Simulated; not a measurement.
Records of electronic-structure calculations.

**Te2As (built on the sites of a database entry of BiO2): from the cell to its phonons**

Symmetry: Fm-3m, No. 225, cubic system. The conventional cell has a = 6.936 Å, b = 6.936 Å, c = 6.936 Å, α = 90.00°, β = 90.00°, γ = 90.00°. Nearest to As lie 8 Te at 3.00 Å. Nearest to Te lie 4 As at 3.00 Å. Farther neighbours and most contacts between anions are not listed.

```yaml
method: DFT LDA, scalar-relativistic, plane waves, PAW
program: unnamed code
settings_of_one_run: cutoff 420 eV, 10×10×10 k-mesh, 2×2×2 q-mesh, Methfessel-Paxton occupations, smearing width 0.15 eV
cost: 5 runs, 72 s in all on 8 threads of Arm Neoverse V1, shared host (the runs of this entry)
notes: The structure was built from a prototype and need not be the compound’s stable phase. The program’s warnings: eigensolver not converged and vibrations at or below zero. With no gap, or one that is small against the smearing, the frequencies hang on the k mesh and the smearing, most of all near Kohn anomalies. The phonon runs are without spin polarisation, although the cell has an odd electron count. Spin-orbit coupling is left out, which can matter for the heavy elements here. A phonon run warned that its eigensolver left some bands unconverged in a pass. The starting cell was built on a prototype and not taken from a measurement, so the phase need not exist. These are harmonic frequencies at zero temperature: anharmonic shifts, linewidths and thermal expansion are left out.
space_group_after_relaxation_within_0p01_a: Fm-3m
volume_per_atom: 27.8 Å³
electronic_character: no gap on this mesh
highest_optical_mode_at_the_zone_centre_no_lo_to_term: 84.5 cm⁻¹
lowest_optical_zone_centre_mode: 50.1 cm⁻¹
lowest_mode_on_the_q_mesh_acoustic_modes_at_gamma_apart: -72.5 cm⁻¹
highest_frequency_on_the_path_or_at_a_solved_wavevector: 108 cm⁻¹
imaginary_modes_on_the_2x2x2_q_mesh: yes
```

Modes are clearly imaginary (beyond 10i cm⁻¹) at 2 of the 3 irreducible wavevectors, most at q = (0, -0.5, -0.5) (72.5i cm⁻¹), so this structure is not a minimum of the energy. The optical modes at Γ span 50 to 84 cm⁻¹.

[Logs are printed without paths, hosts, clocks, repeated set-up lines and the standing remarks that a program may print on its own settings, such as how far it seeks lower states.]

[Hosts, paths, dates, database ids (printed as entryN), source tags and the programs' standing remarks are cut or masked in the printed files.]
